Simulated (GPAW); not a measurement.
# Calculated records

**1T-NiSSe monolayer: simulated STM images**

The cell holds 3 atoms: 1 Se, 1 Ni and 1 S. Cell: a = 3.447 Å, b = 3.447 Å, c = 16.422 Å, α = 90.0°, β = 90.0°, γ = 120.0°. Vacuum lies along c.

```xyz
3
Lattice="3.4467 0.0000 0.0000 -1.7233 2.9849 0.0000 0.0000 0.0000 16.4224" Properties=species:S:1:pos:R:3
Se    1.7233    0.9950    7.0000
Ni    0.0000    0.0000    8.2898
S     0.0000    1.9900    9.4224
```

| Quantity | Value |
| --- | --- |
| method | GPAW, PAW setups; slab in vacuum (and 1 further level or step) |
| program | GPAW 26.7.0 |
| settings of one run | mode pw, cutoff 400 eV, PBE, k mesh (9, 9), fermi-dirac smearing, smearing width 0.05 eV, nbands 160, dipole on, probe 4.8 Å, height 3.5 Å, vac 7 Å, STM (-0.5, 0.5) V |
| cost | 2 runs, 4.9 min in all on 1 thread of Arm Neoverse V2, shared host (the runs of this entry) |
| notes | This run has no spin polarisation, although Ni can carry a moment. The images are of Tersoff-Hamann type: an s-wave tip, no tip-sample forces, heights closer than in a microscope. The relaxation of atoms and cell ran in a fully periodic cell without the dipole layer, so the atoms of this polar layer felt a small spurious field. The runs had no spin polarisation, so a magnetic state, which thin layers of d-metal atoms can have, wasn’t tested. The layer’s cell and atoms come from the relaxation; spin-orbit coupling and temperature are left out. |
| work function, upper and lower face | 5.623 and 4.891 eV |
| dipole along the normal | -0.0416 e Å |
| corrugation at -0.5 V | 0.177 Å |
| corrugation at 0.5 V | 0.222 Å |

The corrugation at constant current is largest at 0.5 V, where the tip height varies by 0.22 Å over the cell. Negative sample bias images filled states, positive bias empty ones. The two faces differ by 0.73 eV, the step that the slab's dipole makes (e p/(ε0 A) gives 0.73 eV), so the dipole layer is needed.

[Logs are printed without paths, hosts, clocks, repeated set-up lines and the standing remarks that a program may print on its own settings, such as how far it seeks lower states.]

[Hosts, paths, dates, database ids (printed as entryN), source tags and the programs' standing remarks are cut or masked in the printed files.]
